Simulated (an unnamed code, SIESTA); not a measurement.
# Time per self-consistency step and peak memory for growing cells of aqueous ammonium fluoride

## Problem

A simulation of an electrolyte needs a cell large enough to hold several ions with their water shells, and the cost of one self-consistency step decides how large a cell can be afforded. Here the liquid is aqueous ammonium fluoride, 4.6 mol of salt per kilogram of water at 300 K. Two periodic cells have been timed with the same program, method and hardware, and a third with twice the atoms of the second is planned. The host may be shared with other work, which can scatter times by up to tens of per cent.

| quantity | symbol | value | unit | origin |
| --- | --- | --- | --- | --- |
| method | $\text{method}$ | SIESTA, double zeta with polarisation | – | setting of the run |
| hardware of all runs | $\text{host}$ | Arm Neoverse V2, 4 processes, 4 threads in all, host possibly shared | – | computed [1] |
| self-consistency steps, cells 1 to 3 | $N_{it}$ | 10; 10; 11 | – | computed [1] |
| atoms in cell 1 | $N_1$ | 84 | – | from the cell |
| wall time per step (whole run over steps), cell 1 | $t_1$ | 1.50 | s | computed [1] |
| peak memory, cell 1 | $M_1$ | 1.17 | GiB | computed [1] |
| basis functions, cell 1 | $n_1$ | 644 | – | computed [1] |
| atoms in cell 2 | $N_2$ | 168 | – | from the cell |
| wall time per step (whole run over steps), cell 2 | $t_2$ | 3.07 | s | computed [1] |
| peak memory, cell 2 | $M_2$ | 1.63 | GiB | computed [1] |
| basis functions, cell 2 | $n_2$ | 1288 | – | computed [1] |
| atoms in cell 3 | $N_3$ | 336 | – | from the cell |

[1] Computed: SIESTA 5.4.2, Kohn-Sham DFT, PBE, PseudoDojo 0.4.1 norm-conserving pseudopotentials (converted to PSML), numerical atomic orbitals (DZP), diagonalisation.

(a) Which exponent do the two timings show, and what time per step does it give for the third cell?

(b) Describe the same timings by a linear and a cubic term. What time follows for the third cell, at what size are the terms equal, and how firmly do the timings fix that size?

(c) Extrapolate the peak memory with a linear and with a quadratic law. Which law does the size of a dense matrix favour?

(d) Compare the estimates with the run of the third cell. What does that run say about the onset of cubic cost?

## Solution

### Two kinds of work in one step

With local basis functions, the Kohn–Sham equations become the matrix problem

$$HC=SCE,$$

where $H$ and $S$ are the Hamiltonian and overlap matrices, $C$ holds the orbital coefficients and $E$ the energies. Each function has a finite range and, at fixed density, overlaps a fixed number of neighbours. The number of non-zero matrix elements and the number of grid points therefore grow as the number of atoms $N$. Diagonalising matrices for $n$ functions takes a number of operations proportional to $n^3$, and $n\propto N$ at fixed composition. Hence

$$t=aN+cN^3 .$$

This neglects any constant set-up time and any quadratic work, and assumes that the processor works equally efficiently at all sizes. The local exponent is

$$\frac{d\ln t}{d\ln N}=\frac{aN+3cN^3}{aN+cN^3},$$

which rises from one to three. It equals two where the terms are equal, at $N_\times=\sqrt{a/c}$. A single power law $t\propto N^p$ replaces this changing exponent by a constant.

### The power law

$$p=\frac{\ln(t_2/t_1)}{\ln(N_2/N_1)}=\frac{\ln(3.07/1.50)}{\ln(168/84)}=\frac{0.7162}{0.6931}=1.03$$

$$t_3^{(p)}=t_2\left(\frac{N_3}{N_2}\right)^p=3.07\ \text{s}\times\left(\frac{336}{168}\right)^{1.03}=6.27\ \text{s}$$

An error of ten per cent in the ratio of the times shifts $p$ by about 0.14, so the exponent can't be told from one. It belongs to the whole run, since set-up and forces are spread over the steps.

### The linear and cubic terms

Dividing each time by its number of atoms and subtracting removes $a$:

$$c=\frac{t_2/N_2-t_1/N_1}{N_2^2-N_1^2}=\frac{3.07/168-1.50/84}{168^2-84^2}\ \text{s}=\frac{4.167\times10^{-4}}{21168}\ \text{s}=1.97\times10^{-8}\ \text{s}$$

per atom cubed, and

$$a=\frac{t_1}{N_1}-cN_1^2=\frac{1.50\ \text{s}}{84}-1.97\times10^{-8}\ \text{s}\times84^2=0.0177\ \text{s}$$

per atom. For the third cell,

$$t_3^{(2)}=0.0177\ \text{s}\times336+1.97\times10^{-8}\ \text{s}\times336^3=6.69\ \text{s},$$

and the terms are equal at

$$N_\times=\sqrt{\frac{0.0177}{1.97\times10^{-8}}}=950\ \text{atoms}.$$

This size is only nominal. The coefficient $c$ rests on the 0.07 s by which $t_2$ exceeds twice $t_1$. Were $t_2$ about 2% shorter, $c$ would vanish and there would be no crossover; were it 10% longer, the crossover would fall to about 400 atoms. Both changes lie within the scatter of the timings.

### Memory

A constant plus a quadratic term gives

$$M_3^{(2)}=M_2+(M_2-M_1)\frac{N_3^2-N_2^2}{N_2^2-N_1^2}=1.63\ \text{GiB}+0.46\ \text{GiB}\times\frac{84672}{21168}=3.5\ \text{GiB}.$$

A constant plus a linear term gives

$$M_3^{(1)}=M_2+(M_2-M_1)\frac{N_3-N_2}{N_2-N_1}=1.63\ \text{GiB}+0.46\ \text{GiB}\times\frac{168}{84}=2.5\ \text{GiB},$$

where the sum falls midway between 2.5 and 2.6 and is carried as 2.5.

The number of basis functions follows the atoms:

$$n_3=1288+(1288-644)\times\frac{336-168}{168-84}=2576.$$

With a single k-point at the zone centre the matrices can be real, with 8 bytes per element:

$$M_{\text{dense}}=\frac{8\times2576^2}{2^{20}}\ \text{MiB}=50.6\ \text{MiB}.$$

From the second cell to the third, such a matrix grows by three quarters of its final size, about 38 MiB. The quadratic law asks for a growth of about 1.8 GiB, or nearly fifty dense matrices. That is implausibly many, so the linear law is the better forecast.

| step | symbol | value | unit |
| --- | --- | --- | --- |
| exponent between cells 1 and 2 | $p$ | 1.03 | – |
| time per step of cell 3, power law | $t_3^{(p)}$ | 6.27 | s |
| cubic coefficient | $c$ | 1.97×10⁻⁸ | s |
| linear coefficient | $a$ | 0.0177 | s |
| time per step of cell 3, two terms | $t_3^{(2)}$ | 6.69 | s |
| size at which the two terms are equal | $N_\times$ | 950 | atoms |
| memory of cell 3, constant plus quadratic | $M_3^{(2)}$ | 3.5 | GiB |
| memory of cell 3, constant plus linear | $M_3^{(1)}$ | 2.5 | GiB |
| basis functions of cell 3, linear in the atoms | $n_3$ | 2576 | – |
| one dense real matrix of that size | $M_{dense}$ | 50.6 | MiB |

### The run of the third cell

The reference is the SIESTA run of the 336-atom cell, with its wall time and peak memory as recorded.

| quantity | model | reference value | unit | model less reference |
| --- | --- | --- | --- | --- |
| basis functions, against the program's count | 2576 | 2576 (a) | – | 0 (+0.0 %) |
| time per step, power law, against the measured time of cell 3 | 6.27 | 7.44 (a) | s | −1.17 (−15.7 %) |
| time per step, two terms | 6.69 | 7.44 (a) | s | −0.750 (−10.1 %) |
| peak memory, quadratic | 3.5 | 2.7 (a) | GiB | +0.800 (+30 %) |
| peak memory, linear | 2.5 | 2.7 (a) | GiB | −0.20 (−7.4 %) |

(a) Full calculation, as in [1].

The basis count agrees exactly, as it must for cells of the same composition. Both times lie below the recorded one, by 15.7% for the power law and 10.1% for the two terms. Scatter on a shared host could produce misses of this size, so the run doesn't decide between the laws.

The run does help with the crossover. In the two-term law, the doubling that ends at $N_\times$ multiplies the time by $2/(1/2+1/8)=3.2$. The recorded factor from the second cell to the third is $7.44/3.07\approx2.4$, against about two for the first doubling. The cost steepens, as a growing cubic share would make it, but stays below the factor expected at the crossover. The cubic part has therefore probably not taken over at 336 atoms, though the scatter leaves little room to spare. Where above that size it does so, these timings can't say.

For memory, the quadratic law is 30% too high and the linear law 7.4% too low. A few dense matrices could account for the linear shortfall. Storage that grows as 1, 4, 16 over the three cells would be continued by a straight line to 10, so each matrix adds six sixteenths of its final size, about 19 MiB, above the line. Allowing for rounding, the gap is 0.1 to 0.2 GiB, which corresponds to some five to ten matrices. That the program holds this many at its peak is a conjecture.

### A neighbouring quantity

The same law gives the time spent in the diagonaliser alone, which should grow eightfold at each doubling of the cell. Timing that part separately would test whether the cubic term really is diagonalisation, and would fix $c$ without taking a small difference between two whole-run times.
